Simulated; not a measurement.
Records of electronic-structure calculations.

```
! title: Lattice dynamics of Nb2NF2 monolayer
! method: DFT PBE, scalar-relativistic, plane waves, PAW; PAW set soft_1
! program: unnamed code
! settings of one run: cutoff 420 eV, 12×12×1 k-mesh, 6×6×1 q-mesh, Methfessel-Paxton occupations, smearing width 0.2 eV, PAW set soft 1
! cost: 5 runs, 37 min in all on 4 threads of Arm Neoverse V2, shared host (the runs of this entry)
! notes: Values taken over the cell’s volume include its vacuum. The program’s warnings: symmetry narrowed by fft grid and vibrations at or below zero. With no gap, or one that is small against the smearing, the frequencies hang on the k mesh and the smearing, most of all near Kohn anomalies. The phonon runs are without spin polarisation, although the cell has an odd electron count. In a sheet or slab the interpolated bending branch near Γ is rough, since the rotational sum rule isn’t imposed. The starting cell was built on a prototype and not taken from a measurement. These are harmonic frequencies at zero temperature: [rest of the remark cut]
! space group after relaxation (within 0.01 Å): P-3m1
! area per atom: 1.86 Å²
! electronic character: no gap on this mesh
! highest optical mode at the zone centre (no LO-TO term): 626 cm⁻¹
! lowest optical zone-centre mode: 151 cm⁻¹
! lowest mode on the q mesh (acoustic modes at Γ apart): -164 cm⁻¹
! highest frequency on the path or at a solved wavevector: 642 cm⁻¹
! imaginary modes on the 6×6×1 q mesh: yes
CELL_PARAMETERS angstrom
3.27365 0.00000 0.00000
-1.63683 2.83507 0.00000
0.00000 0.00000 33.20000
ATOMIC_POSITIONS crystal
N 0.00000 0.00000 0.30120
Nb 0.33333 0.66667 0.33182
Nb 0.66667 0.33333 0.27059
F 0.66667 0.33333 0.37150
F 0.33333 0.66667 0.23091
```

[Logs are printed without paths, hosts, clocks, repeated set-up lines and the standing remarks that a program may print on its own settings, such as how far it seeks lower states.]

[Hosts, paths, dates, database ids (printed as entryN), source tags and the programs' standing remarks are cut or masked in the printed files.]
